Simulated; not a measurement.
# Dielectric response of Li2Se (111) films, part 2 of 5

How well do thin antifluorite Li2Se (111) films screen a perpendicular field?

Plane-wave DFT, PBE, built-in PAW (the session's first sound run).

So far. Step 2 (Relaxation, 6 atoms, units 2): The gap is 3.23 eV, with the valence edge 4.71 eV and the conduction edge 1.48 eV under the upper vacuum level. Step 3 (Single point, 6 atoms, units 2, field 0.05 V/Å): The dipole is 0.0255 e·Å, and the gap on the mesh 3.220 eV.

**4. Atoms held, 6 atoms, units 2, field -0.05 V/Å**

File input.yaml:

```yaml
crystal:
  lattice:
    - [4.2426406861, -2.9e-09, 0.0]
    - [-2.1213203406, 3.6742346148, 0.0]
    - [0.0, 0.0, 23.1961524227]
  atoms:
    - { symbol: Li, position: [0.6666666667, 0.3333333333, 0.3963459065] }
    - { symbol: Se, position: [0.3333333333, 0.6666666667, 0.4237395769] }
    - { symbol: Li, position: [0.0, 0.0, 0.4642777238] }
    - { symbol: Li, position: [0.3333333333, 0.6666666667, 0.5357222751] }
    - { symbol: Se, position: [0.0, 0.0, 0.5762604227] }
    - { symbol: Li, position: [0.6666666667, 0.3333333333, 0.6036540951] }
kpoints:
  mp_grid: { grid: [6, 6, 1] }
hamiltonian:
  xc: pbe
scf:
  occupations: { method: fixed }
  convergence: { dr2_threshold: 1.0e-10 }
efield:
  axis: 3
  dipole_correction: true
  ramp_position: 0.97
  ramp_width: 0.06
  amplitude: -0.05
output:
  write_potential: true
  write_density: true
  volumetric_format: npy
```

Run with:

```bash
$ dft run input.yaml --threads 4 --pin off --max-ram 12288MiB --backend cpu --events-out ev --progress --plain --runs-dir out
```

Numbers of over 12 decimals in the logs are rounded to 6 here.

The program printed:

```text
[...]
Crystal: 6 atoms, lattice volume = 361.592 Å³
Basis set: ecut = 420 eV, 7043 PW (Γ)
Bands: 28, of which v1, the nominal top of the filled ones, is band 22 counted from 1 (21 counted from 0)
Symmetry: 6 space group operations
k-points: 7 of 36 (time reversal used)
[...]
k-point 0: bands = [... 18 lower, -2.5475, -2.5475, -2.3049, -2.3049, 0.9147, 1.6042, 2.2403, 2.6828, ... 2 higher]
  k-point 1: bands = [... 18 lower, -2.9826, -2.8192, -2.7226, -2.4865, 1.3783, 1.7918, 2.5763, 2.8879, ... 2 higher]
  k-point 2: bands = [... 18 lower, -3.5807, -3.2400, -2.8245, -2.6853, 1.6760, 2.2479, 2.5591, 3.2197, ... 2 higher]
  k-point 6: bands = [... 18 lower, -4.2139, -3.7273, -2.9819, -2.9481, 2.1851, 3.5041, 3.5313, 3.5387, ... 2 higher]
[key lines of the parts left out:]
SCF converged after 12 iterations
Free energy (F): -11763.977942 eV
Fermi energy:    -2.304921 eV
Dipole field:    D = -0.012742 V/Å  (p = -0.025463 e·Å, saw-weighted, corrected)
```

Elapsed: 2.7 s, on 4 threads of Arm Neoverse V1, shared host; peak memory 0.57 GiB; 9.8 s of CPU time.

The dipole is -0.0255 e·Å, and the gap on the mesh 3.220 eV.

**5. Response with the atoms held, 6 atoms, units 2**

This step: plane-wave DFT, PBE, built-in PAW; response to a field along the normal, atoms held.

The two fields give this film's response with the atoms held: the electronic part.

Numbers from this step:

* equivalent conductor thickness p/(ε₀AE): 5.911 Å
* distance between the outer atoms: 4.809 Å
* thickness: 6.928 Å

Local field over the applied field, running mean. From the potentials at -0.05 and 0.05 V/Å; running mean over 3.464 Å, taken twice. Local field over applied field against z:

| z (Å) | local field over applied field |
| --- | --- |
| 4.5 | 0.991 |
| 5.0 | 0.980 |
| 5.5 | 0.957 |
| 6.0 | 0.916 |
| 6.5 | 0.857 |
| 7.0 | 0.779 |
| 7.5 | 0.685 |
| 8.0 | 0.582 |
| 8.5 | 0.481 |
| 9.0 | 0.391 |
| 9.5 | 0.318 |
| 10.0 | 0.264 |
| 10.5 | 0.230 |
| 11.0 | 0.213 |
| 11.5 | 0.208 |
| 12.0 | 0.210 |
| 12.5 | 0.222 |
| 13.0 | 0.249 |
| 13.5 | 0.295 |
| 14.0 | 0.360 |
| 14.5 | 0.444 |
| 15.0 | 0.542 |
| 15.5 | 0.645 |
| 16.0 | 0.744 |
| 16.5 | 0.829 |
| 17.0 | 0.895 |
| 17.5 | 0.943 |
| 18.0 | 0.972 |
| 18.5 | 0.988 |

Electrons, planar mean, per unit field. Induced electron density against z:

z (Å), induced electron density (e/Å³ per V/Å) and a bar from the least value:
```
      4.5    0.00001 ###############
      5.0    0.00001 ###############
      5.5    0.00004 ###############
      6.0    0.00010 ###############
      6.5    0.00026 ################
      7.0    0.00060 ##################
      7.5    0.00131 #####################
      8.0    0.00245 ##########################
      8.5    0.00336 ##############################
      9.0    0.00220 #########################
      9.5    0.00021 ################
     10.0   -0.00010 ##############
     10.5   -0.00118 #########
     11.0   -0.00266 ###
     11.5   -0.00055 ############
     12.0    0.00208 ########################
     12.5    0.00209 ########################
     13.0    0.00028 ################
     13.5   -0.00010 ##############
     14.0   -0.00116 ##########
     14.5   -0.00327 
     15.0   -0.00292 ##
     15.5   -0.00171 #######
     16.0   -0.00083 ###########
     16.5   -0.00036 #############
     17.0   -0.00015 ##############
     17.5   -0.00006 ###############
     18.0   -0.00002 ###############
     18.5   -0.00001 ###############
```

By hand: between -0.05 and 0.05 V/Å the dipole changes by 0.05092 e·Å, a slope of 0.5092 e·Å²/V. A perfect conductor of thickness t has p = ε₀AEt, so t = 180.95 × 0.5092 / 15.588 = 5.91 Å (e/ε₀ = 180.95 V·Å, A in Å²).

The induced dipole is that of a conductor 5.91 Å thick.

**6. Relaxing in the field, 6 atoms, field 0.05 V/Å**

This step: plane-wave DFT, PBE, built-in PAW.

Now the atoms may follow the field. A weak field makes forces of meV/Å to tens of meV/Å, so the force tolerance is set well below the usual one.

input.yaml: that of step 4 with these lines changed.

```diff
@@ -24,3 +24,6 @@
   ramp_width: 0.06
-  amplitude: -0.05
+  amplitude: 0.05
+relax:
+  f_tol: 0.0006
+  max_steps: 70
 output:
```

The program printed:

```text
[...]
Crystal: 6 atoms, lattice volume = 361.592 Å³
Basis set: ecut = 420 eV, 7043 PW (Γ), exchange–correlation on 60×60×320 points (8 copies of the dense FFT grid, shifted against one another)
Bands: 28, of which v1, the nominal top of the filled ones, is band 22 counted from 1 (21 counted from 0)
Symmetry: 6 space group operations
k-points: 7 of 36 (time reversal used)
[...]
SCF iter   1: F=—  HF=-11765.203790 eV  |F-HF|=—  |Δ(HF+E_count)|=         —  Δρ=1.63e-2  dr2=3.62e0  ethr=3.10e-3  p=0.032 e·Å  D=1.60e-2 V/Å  ΔV_dip=-0.37 eV  dr2_dipole=1.53e-4  V_vac-E_F(+/−)=9.62/8.93 eV  ⟨swp⟩=5.6  Hψ=805  notcnv=0  defer=26
[...]
SCF iter  12: F=-11763.978023 eV  HF=-11763.978023 eV  |F-HF|=4.47e-10  |Δ(HF+E_count)|=   1.88e-9  Δρ=6.13e-8  dr2=7.95e-12  ethr=1.00e-12  p=0.025 e·Å  D=1.27e-2 V/Å  ΔV_dip=-0.30 eV  dr2_dipole=3.22e-15  V_vac-E_F(+/−)=5.08/4.31 eV  ⟨swp⟩=6.1  Hψ=823  notcnv=0
SCF 1 converged in 12 iterations: F = -11763.978023 eV  dr2 = 7.95e-12
[...]
relax step   1: F+E_penalty+E_count = -11763.97802316 eV  Δ(F+E_penalty+E_count) = +0.000e0 eV  max|allowed force component| = 2.092e-2 eV/Å  Δτ_max = 0.0000 Å  (12 SCF iters, accepted)
[...]
SCF iter   7: F=-11763.978133 eV  HF=-11763.978133 eV  |F-HF|=1.11e-10  |Δ(HF+E_count)|=   2.20e-9  Δρ=1.22e-7  dr2=4.30e-11  ethr=1.00e-12  p=0.033 e·Å  D=1.63e-2 V/Å  ΔV_dip=-0.38 eV  dr2_dipole=2.38e-12  V_vac-E_F(+/−)=5.04/4.36 eV  ⟨swp⟩=7.6  Hψ=985  notcnv=0
SCF 2 converged in 7 iterations: F = -11763.978133 eV  dr2 = 4.30e-11
relax step   2: F+E_penalty+E_count = -11763.97813339 eV  Δ(F+E_penalty+E_count) = -1.102e-4 eV  max|allowed force component| = 8.011e-3 eV/Å  Δτ_max = 0.0063 Å  (7 SCF iters, accepted)
SCF iter   1: F=—  HF=-11763.978225 eV  |F-HF|=—  |Δ(HF+E_count)|=         —  Δρ=2.69e-5  dr2=2.42e-5  ethr=5.41e-7  p=0.033 e·Å  D=1.63e-2 V/Å  ΔV_dip=-0.38 eV  dr2_dipole=1.13e-5  V_vac-E_F(+/−)=5.04/4.36 eV  ⟨swp⟩=2.3  Hψ=372  notcnv=0  defer=26
[...]
SCF iter   6: F=-11763.978152 eV  HF=-11763.978152 eV  |F-HF|=3.67e-10  |Δ(HF+E_count)|=   2.27e-9  Δρ=1.32e-7  dr2=4.06e-11  ethr=1.00e-12  p=0.031 e·Å  D=1.53e-2 V/Å  ΔV_dip=-0.36 eV  dr2_dipole=1.94e-13  V_vac-E_F(+/−)=5.05/4.34 eV  ⟨swp⟩=7.0  Hψ=933  notcnv=0
SCF 3 converged in 6 iterations: F = -11763.978152 eV  dr2 = 4.06e-11
relax step   3: F+E_penalty+E_count = -11763.97815177 eV  Δ(F+E_penalty+E_count) = -1.838e-5 eV  max|allowed force component| = 2.658e-5 eV/Å  Δτ_max = 0.0017 Å  (6 SCF iters, accepted)
NSCF: frozen V_eff on 7 k-points
the band table was solved once a step of the walk had ended and its energy, with any forces and stress, was formed, with the checks that follow a solve (1404 applications of the Hamiltonian). They found nothing against the state; the energy, forces and stress were not computed again (output.eigenvalues in the input reference)
SCF converged after 6 iterations
[...]
Free energy (F): -11763.978152 eV
[...]
Internal energy: -11763.978152 eV  (E = F + TS)
E sigma→0 (E₀):  -11763.978152 eV
Fermi energy:    -2.306215 eV
Dipole field:    D = 0.015311 V/Å  (p = 0.030596 e·Å, saw-weighted, corrected)
Work function:   not extracted (applied field tilts the vacuum); planar V_es + V_field profile in the machine report
[...]
--- Forces (eV/Å), atoms counted from 1 ---
  atom   1  Li     0.00000000     0.00000000    -0.00002186
  atom   2  Se     0.00000000     0.00000000     0.00001635
  atom   3  Li     0.00000000    -0.00000000     0.00002500
  atom   4  Li     0.00000000     0.00000000    -0.00000562
  atom   5  Se    -0.00000000    -0.00000000    -0.00002718
  atom   6  Li     0.00000000    -0.00000000     0.00000971
  max |Σ_I F_I| component: 3.61e-6 eV/Å
--- Band table (eV; the first three rows and the last of 7) ---
  k-point 0: bands = [... 18 lower, -2.5470, -2.5470, -2.3062, -2.3062, 0.9185, 1.6030, 2.2546, 2.6976, ... 2 higher]
  k-point 1: bands = [... 18 lower, -2.9837, -2.8190, -2.7231, -2.4875, 1.3862, 1.7848, 2.5923, 2.9026, ... 2 higher]
  k-point 2: bands = [... 18 lower, -3.5809, -3.2399, -2.8253, -2.6860, 1.6773, 2.2524, 2.5546, 3.2201, ... 2 higher]
  k-point 6: bands = [... 18 lower, -4.2202, -3.7279, -2.9710, -2.9598, 2.1848, 3.5212, 3.5232, 3.5326, ... 2 higher]
--- Relaxed structure (3 steps of the walk, 3 accepted, 0 SCFs on fresh bases) ---
  F+E_penalty+E_count = -11763.97815177 eV   max|allowed force component| = 2.658e-5 eV/Å
  atoms:
    - { symbol: Li, position: [0.666667, 0.333333, 0.396544] }
    - { symbol: Se, position: [0.333333, 0.666667, 0.423567] }
    - { symbol: Li, position: [0, 0, 0.464274] }
    - { symbol: Li, position: [0.333333, 0.666667, 0.535704] }
    - { symbol: Se, position: [0, 0, 0.576084] }
    - { symbol: Li, position: [0.666667, 0.333333, 0.603826] }
```

The job ended after 5.1 s (4 threads; peak memory 0.59 GiB; 19 s of CPU time).

No atom moved by 0.005 Å in the relaxation.

Numbers from this step:

```yaml
gap_on_the_k_mesh: 3.225 eV
dipole_along_the_normal: 0.03060 e·Å
```

The relaxation took 3 steps and lowered the energy by 1.3e-4 eV; the largest force on the free atoms ends at 2.7e-5 eV/Å.

The dipole is 0.0306 e·Å, and the gap on the mesh 3.225 eV.

**7. Relaxing in the field, 6 atoms, field -0.05 V/Å**

The opposite sign, again from the field-free geometry; the difference of the two cancels what relaxes without a field.

input.yaml: that of step 6 with these lines changed.

```diff
@@ -24,3 +24,3 @@
   ramp_width: 0.06
-  amplitude: 0.05
+  amplitude: -0.05
 relax:
```

The program printed:

```text
[...]
Crystal: 6 atoms, lattice volume = 361.592 Å³
Basis set: ecut = 420 eV, 7043 PW (Γ), exchange–correlation on 60×60×320 points (8 copies of the dense FFT grid, shifted against one another)
Bands: 28, of which v1, the nominal top of the filled ones, is band 22 counted from 1 (21 counted from 0)
Symmetry: 6 space group operations
k-points: 7 of 36 (time reversal used)
[...]
F+E_penalty+E_count = -11763.97815177 eV   max|allowed force component| = 2.623e-5 eV/Å
  atoms:
    - { symbol: Li, position: [0.666667, 0.333333, 0.396174] }
    - { symbol: Se, position: [0.333333, 0.666667, 0.423916] }
    - { symbol: Li, position: [0, 0, 0.464296] }
    - { symbol: Li, position: [0.333333, 0.666667, 0.535726] }
    - { symbol: Se, position: [0, 0, 0.576433] }
    - { symbol: Li, position: [0.666667, 0.333333, 0.603456] }
[key lines of the parts left out:]
SCF converged after 6 iterations
Free energy (F): -11763.978152 eV
Fermi energy:    -2.306215 eV
Dipole field:    D = -0.015311 V/Å  (p = -0.030596 e·Å, saw-weighted, corrected)
```

It took 5.1 s on 4 threads; peak memory 0.6 GiB; 19 s of CPU time.

Hardly anything moved in the relaxation; the energy changed by under 0.2 meV an atom.

The relaxation took 3 steps and lowered the energy by 1.3e-4 eV; the largest force on the free atoms ends at 2.6e-5 eV/Å.

The dipole is -0.0306 e·Å, and the gap on the mesh 3.225 eV.

**8. Response with the atoms relaxed, 6 atoms, units 2**

This step: plane-wave DFT, PBE, built-in PAW; response to a field along the normal, atoms relaxed.

The two relaxed runs give the static response.

This step gave:

- equivalent conductor thickness p/(ε₀AE): 7.103 Å
- distance between the outer atoms: 4.808 Å

Local field over the applied field, running mean. From the potentials at -0.05 and 0.05 V/Å; running mean over 3.464 Å, taken twice. The local field over applied field by z:

| z (Å) | local field over applied field |
| --- | --- |
| 4.20 | 0.995 |
| 4.64 | 0.990 |
| 5.07 | 0.977 |
| 5.36 | 0.962 |
| 5.80 | 0.909 |
| 6.23 | 0.834 |
| 6.67 | 0.751 |
| 6.96 | 0.695 |
| 7.39 | 0.613 |
| 7.83 | 0.510 |
| 8.26 | 0.400 |
| 8.55 | 0.327 |
| 8.99 | 0.233 |
| 9.42 | 0.186 |
| 9.86 | 0.173 |
| 10.15 | 0.169 |
| 10.58 | 0.149 |
| 11.02 | 0.119 |
| 11.45 | 0.106 |
| 11.74 | 0.106 |
| 12.18 | 0.119 |
| 12.61 | 0.149 |
| 13.05 | 0.169 |
| 13.34 | 0.173 |
| 13.77 | 0.186 |
| 14.21 | 0.233 |
| 14.64 | 0.327 |
| 14.93 | 0.400 |
| 15.37 | 0.510 |
| 15.80 | 0.613 |
| 16.24 | 0.695 |
| 16.53 | 0.751 |
| 16.96 | 0.834 |
| 17.40 | 0.909 |
| 17.83 | 0.962 |
| 18.12 | 0.977 |
| 18.56 | 0.990 |
| 18.99 | 0.995 |

The induced dipole is that of a conductor 7.10 Å thick.

**9. Relaxing the slab, 9 atoms, units 3**

This step: plane-wave DFT, PBE, built-in PAW.

System of this step: Li2Se (111), 3 units. The cell holds 9 atoms: 6 Li and 3 Se. Cell: a = 4.243 Å, b = 4.243 Å, c = 26.660 Å, α = 90.0°, β = 90.0°, γ = 120.0°. It derives from Li2Se (antifluorite Li2Se). Vacuum lies along c.

The next thickness, treated alike, so that differences show the interior and the faces cancel.

File input.yaml:

```yaml
crystal:
  lattice:
    - [4.24264069, 0.0, 0.0]
    - [-2.12132034, 3.67423461, 0.0]
    - [0.0, 0.0, 26.6602540378]
  atoms:
    - { symbol: Li, position: [0.66666667, 0.33333333, 0.3375811794] }
    - { symbol: Se, position: [0.33333333, 0.66666667, 0.3700649435] }
    - { symbol: Li, position: [0.0, 0.0, 0.4025487076] }
    - { symbol: Li, position: [0.33333333, 0.66666667, 0.4675162359] }
    - { symbol: Se, position: [0.0, 0.0, 0.5] }
    - { symbol: Li, position: [0.66666667, 0.33333333, 0.5324837641] }
    - { symbol: Li, position: [0.0, 0.0, 0.5974512924] }
    - { symbol: Se, position: [0.66666667, 0.33333333, 0.6299350565] }
    - { symbol: Li, position: [0.33333333, 0.66666667, 0.6624188206] }
kpoints:
  mp_grid: { grid: [6, 6, 1] }
hamiltonian:
  xc: pbe
scf:
  occupations: { method: fixed }
  convergence: { dr2_threshold: 1.0e-09 }
efield:
  axis: 3
  dipole_correction: true
  ramp_position: 0.97
  ramp_width: 0.06
relax:
  f_tol: 0.003
  max_steps: 100
output:
  eigenvalues: true
  write_potential: true
  write_density: true
  volumetric_format: npy
  elf: true
```

The program printed:

```text
[...]
Crystal: 9 atoms, lattice volume = 415.592 Å³
Basis set: ecut = 420 eV, 8087 PW (Γ), exchange–correlation on 60×60×360 points (8 copies of the dense FFT grid, shifted against one another)
Bands: 42, of which v1, the nominal top of the filled ones, is band 33 counted from 1 (32 counted from 0)
Symmetry: 6 space group operations
[...]
- { symbol: Li, position: [0.333333, 0.666667, 0.466896] }
    - { symbol: Se, position: [0, 0, 0.500000] }
    - { symbol: Li, position: [0.666667, 0.333333, 0.533104] }
    - { symbol: Li, position: [-3.1309478358833682e-19, -3.1309478358833793e-19, 0.596778] }
    - { symbol: Se, position: [0.666667, 0.333333, 0.631341] }
    - { symbol: Li, position: [0.333333, 0.666667, 0.655338] }
[key lines of the parts left out:]
SCF converged after 7 iterations
Free energy (F): -17646.241598 eV
Fermi energy:    -1.509742 eV
Dipole field:    D = 0.000000 V/Å  (p = 0.000000 e·Å, saw-weighted, corrected)
Work function:   Φ+ = 4.6364 eV   Φ− = 4.6364 eV
```

Elapsed: 22 s, on 4 threads; peak memory 0.76 GiB.

The steps of the relaxation:

| step | energy less that of the first step (eV) | largest force component (eV/Å) |
| --- | --- | --- |
| 1 | 0.0000 | 0.3971 |
| 2 | -0.0702 | 0.1422 |
| 3 | -0.0786 | 0.0211 |
| 4 | -0.0790 | 0.0066 |
| 5 | -0.0790 | 0.0006 |

Forces are held to the 6 operations that the run works with; a distortion that breaks them can't arise in this run.

The atoms that moved most (Å):

| atom | dx | dy | dz | length |
| --- | --- | --- | --- | --- |
| Li1 | 0.000 | 0.000 | 0.189 | 0.189 |
| Li9 | 0.000 | 0.000 | -0.189 | 0.189 |
| Se8 | 0.000 | 0.000 | 0.037 | 0.037 |
| Se2 | 0.000 | 0.000 | -0.037 | 0.037 |
| Li7 | 0.000 | 0.000 | -0.018 | 0.018 |
| Li3 | 0.000 | 0.000 | 0.018 | 0.018 |
| Li4 | 0.000 | 0.000 | -0.017 | 0.017 |
| Li6 | 0.000 | 0.000 | 0.017 | 0.017 |

The relaxation took 5 steps and lowered the energy by 0.079 eV; the largest force on the free atoms ends at 6.3e-4 eV/Å.

The gap is 3.22 eV, with the valence edge 4.64 eV and the conduction edge 1.42 eV under the upper vacuum level.

**10. Single point, 9 atoms, units 3, field 0.05 V/Å**

File input.yaml:

```yaml
crystal:
  lattice:
    - [4.2426406861, -2.9e-09, 0.0]
    - [-2.1213203406, 3.6742346148, 0.0]
    - [0.0, 0.0, 26.6602540378]
  atoms:
    - { symbol: Li, position: [0.6666666667, 0.3333333333, 0.3446618159] }
    - { symbol: Se, position: [0.3333333333, 0.6666666667, 0.3686589548] }
    - { symbol: Li, position: [0.0, 0.0, 0.4032218826] }
    - { symbol: Li, position: [0.3333333333, 0.6666666667, 0.4668964153] }
    - { symbol: Se, position: [0.0, 0.0, 0.5000000009] }
    - { symbol: Li, position: [0.6666666667, 0.3333333333, 0.5331035836] }
    - { symbol: Li, position: [0.0, 0.0, 0.5967781161] }
    - { symbol: Se, position: [0.6666666667, 0.3333333333, 0.6313410466] }
    - { symbol: Li, position: [0.3333333333, 0.6666666667, 0.6553381841] }
kpoints:
  mp_grid: { grid: [6, 6, 1] }
hamiltonian:
  xc: pbe
scf:
  occupations: { method: fixed }
  convergence: { dr2_threshold: 1.0e-10 }
efield:
  axis: 3
  dipole_correction: true
  ramp_position: 0.97
  ramp_width: 0.06
  amplitude: 0.05
output:
  write_potential: true
  write_density: true
  volumetric_format: npy
```

The program printed:

```text
[...]
Crystal: 9 atoms, lattice volume = 415.592 Å³
Basis set: ecut = 420 eV, 8087 PW (Γ)
Bands: 42, of which v1, the nominal top of the filled ones, is band 33 counted from 1 (32 counted from 0)
Symmetry: 6 space group operations
k-points: 7 of 36 (time reversal used)
[...]
k-point 0: bands = [... 29 lower, -1.7088, -1.7088, -1.5064, -1.5064, 1.6914, 2.1130, 2.8178, 3.2065, ... 5 higher]
  k-point 1: bands = [... 29 lower, -2.1496, -1.9383, -1.8280, -1.6639, 2.1472, 2.3908, 3.1578, 3.4323, ... 5 higher]
  k-point 2: bands = [... 29 lower, -2.3816, -2.3228, -1.9739, -1.9131, 2.3148, 2.8190, 3.0942, 3.4411, ... 5 higher]
  k-point 6: bands = [... 29 lower, -3.0519, -2.5769, -2.2391, -2.1695, 3.1258, 3.1901, 3.8978, 4.6010, ... 5 higher]
[key lines of the parts left out:]
SCF converged after 12 iterations
Free energy (F): -17646.242521 eV
Fermi energy:    -1.506432 eV
Dipole field:    D = 0.016115 V/Å  (p = 0.037011 e·Å, saw-weighted, corrected)
```

The job ended after 4.7 s (4 threads; peak memory 0.7 GiB).

The dipole is 0.0370 e·Å, and the gap on the mesh 3.198 eV.

**11. Single point, 9 atoms, units 3, field -0.05 V/Å**

input.yaml: that of step 10 with these lines changed.

```diff
@@ -27,3 +27,3 @@
   ramp_width: 0.06
-  amplitude: 0.05
+  amplitude: -0.05
 output:
```

The program printed:

```text
[...]
Crystal: 9 atoms, lattice volume = 415.592 Å³
Basis set: ecut = 420 eV, 8087 PW (Γ)
Bands: 42, of which v1, the nominal top of the filled ones, is band 33 counted from 1 (32 counted from 0)
Symmetry: 6 space group operations
k-points: 7 of 36 (time reversal used)
[...]
k-point 0: bands = [... 29 lower, -1.7088, -1.7088, -1.5064, -1.5064, 1.6914, 2.1130, 2.8178, 3.2065, ... 5 higher]
  k-point 1: bands = [... 29 lower, -2.1496, -1.9383, -1.8280, -1.6639, 2.1472, 2.3908, 3.1578, 3.4323, ... 5 higher]
  k-point 2: bands = [... 29 lower, -2.3816, -2.3228, -1.9739, -1.9131, 2.3148, 2.8190, 3.0942, 3.4411, ... 5 higher]
  k-point 6: bands = [... 29 lower, -3.0519, -2.5769, -2.2391, -2.1695, 3.1258, 3.1901, 3.8978, 4.6010, ... 5 higher]
[key lines of the parts left out:]
SCF converged after 12 iterations
Free energy (F): -17646.242521 eV
Fermi energy:    -1.506432 eV
Dipole field:    D = -0.016115 V/Å  (p = -0.037011 e·Å, saw-weighted, corrected)
```

Wall time 4.7 s (4 threads); peak memory 0.7 GiB; 17 s of CPU time.

The dipole is -0.0370 e·Å, and the gap on the mesh 3.198 eV.

[end of part 2 of 5]

[Logs are printed without paths, hosts, clocks, repeated set-up lines and the standing remarks that a program may print on its own settings, such as how far it seeks lower states.]

[Hosts, paths, dates, database ids (printed as entryN), source tags and the programs' standing remarks are cut or masked in the printed files.]

[Maps of the electrostatic potential energy from the program leave out the sawtooth potential of an applied field or a dipole correction, so their vacuum need not be flat; planar profiles and work functions include it.]
